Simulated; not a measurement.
## VSe2 monolayer (1T): heat capacity C_V against temperature, fitted and tested on a withheld row

System: VSe2 monolayer (1T), 1 V and 2 Se in the cell. Cell as run: a = 3.263, b = 3.263, c = 29.927 Å, angles 90.0, 90.0, 120.0°, 3 atoms. From the study “VSe2 monolayer (1T): phonons and vibrational spectra”.

Method: DFT PBEsol, scalar-relativistic, plane waves, PAW; PAW set soft_1. Settings shared by all rows: cutoff 420 eV, 20×20×1 k-mesh, 4×4×1 q-mesh, Gaussian occupations, smearing width 0.15 eV, collinear spin, PAW set soft 1, starting moments 0.38 0 0 μB. The run is spin-polarised, with a total moment of 0.37 μB a cell (absolute 0.48). Values taken over the cell's volume include its vacuum. The program's warnings: eigensolver not converged and symmetry narrowed by fft grid. The ferromagnetic order comes from parallel starting moments and need not be the ground state. In a sheet or slab the interpolated bending branch near Γ is rough, since the rotational sum rule isn't imposed. A phonon run warned that its eigensolver left some bands unconverged in a pass. The starting cell was built on a prototype and not taken from a measurement. These are harmonic frequencies at zero temperature: anharmonic shifts, linewidths and thermal expansion are left out.

Harmonic thermodynamic functions per atom, from the density of states. Interpolated from a 4×4×1 q mesh.

The table, with one value held back:

```csv
temperature (K),heat capacity C_V (J/mol-atom/K)
0,0.00
100,15.51
200,21.66
300,?
400,24.02
500,24.34
600,24.52
700,24.63
800,24.70
900,24.74
1000,24.78
```

**Question.** Choose a law, fit it, and give the withheld heat capacity C_V (temperature = 300 K).

**Law.** At high temperature the harmonic heat capacity approaches 3R as C_V = 3R (1 − Θ²/20T² + b/T⁴), a parabola in 1/T², with Θ the second-moment Debye temperature. Only rows above 0.85 × 3R are used. In symbols, C_V = c0 + c1 w + c2 w², w = 10⁴/T², with heat capacity C_V in J/mol-atom/K.

**Fit.** Least squares on 8 rows gives c0 = 24.9301, c1 = -15.037 and c2 = 7.8258.

```csv
temperature (K),w,computed,fit,computed − fit
200,0.25,21.66,21.660,0.000
400,0.0625,24.02,24.021,-0.001
500,0.04,24.34,24.341,-0.001
600,0.027778,24.52,24.518,0.002
700,0.020408,24.63,24.626,0.004
800,0.015625,24.70,24.697,0.003
900,0.012346,24.74,24.746,-0.006
1000,0.01,24.78,24.781,-0.001
```

The intercept, 24.93, stands against 3R = 24.94 J/(mol K). From the linear term, Θ = √(−20 × 10⁴ c1 / c0) = 347 K.

**Prediction.** At temperature = 300 K, w = 0.11111, so the law predicts 23.356 J/mol-atom/K. The computed value is 23.36 J/mol-atom/K, within one unit of its last digit of the prediction. The row lies between fitted rows, so this is an interpolation. The miss is of the size of the rounding of the printed values.

Run time: 16 min on 8 threads of Arm Neoverse V2, shared host (DFPT phonons, PBEsol, spin-polarised, VSe2, 3 atoms, k-mesh 20×20×1, cutoff 420 eV, q-mesh 4×4×1).

[Logs are printed without paths, hosts, clocks, repeated set-up lines and the standing remarks that a program may print on its own settings, such as how far it seeks lower states.]

[Hosts, paths, dates, database ids (printed as entryN), source tags and the programs' standing remarks are cut or masked in the printed files.]
